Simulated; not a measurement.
Computed results, one entry a study. Some values are withheld and marked by numbers in brackets.

```xyz
10
Lattice="2.899 0.000 0.000 -1.450 2.511 0.000 0.000 0.000 32.204" Properties=species:S:1:pos:R:3 subject="Stack of V2COS MXene under W2NCl2 MXene, shifted by a third of the diagonal in a perpendicular field" method="plane-wave DFT, LDA, built-in PAW (and 2 further levels or steps)" program="unnamed code" settings_of_one_run="cutoff 420 eV, 18×18×1 k-mesh, smearing width 0.05 eV, 2 layers, PAW set soft 2" cost="10 runs, 7.7 min in all on 4 threads of AMD EPYC 9R14 (Zen 4), shared host (the runs of this entry)" notes="The program’s warnings: xc potential rough in thin density. There is no gap over 0.03 eV, with or without the field. The first relaxation ran with spin and lost its moment, and the later runs have none; other magnetic states were not tried. Spin-orbit coupling is left out, which matters for the bands of elements this heavy. The MXene’s terminations sit over the metal atoms of its far layer; the site over carbon or nitrogen, which some compounds prefer, was not run." gap_without_field="none" work_function_upper_face="4.06 eV" step_between_the_vacuum_levels="[1]" equivalent_conductor_thickness_atoms_held="16.3 Å" equivalent_conductor_thickness_atoms_relaxed="16.3 Å"
S     0.000    1.674    9.000
V     1.450    0.837   10.613
C     0.000    0.000   11.692
V     0.000    1.674   12.855
O     1.450    0.837   13.859
Cl    1.450    0.837   16.742
W     0.000    0.000   18.548
N     0.000    1.674   19.970
W     1.450    0.837   21.373
Cl    0.000    0.000   23.204
```

**Question.** What are the withheld values?

[1] step between the vacuum levels (V2COS MXene under W2NCl2 MXene, AB): -1.40 eV. The two faces differ: the vacuum level above lies 1.40 eV lower than the one below.

[Logs are printed without paths, hosts, clocks, repeated set-up lines and the standing remarks that a program may print on its own settings, such as how far it seeks lower states.]

[Hosts, paths, dates, database ids (printed as entryN), source tags and the programs' standing remarks are cut or masked in the printed files.]

[Maps of the electrostatic potential energy from the program leave out the sawtooth potential of an applied field or a dipole correction, so their vacuum need not be flat; planar profiles and work functions include it.]
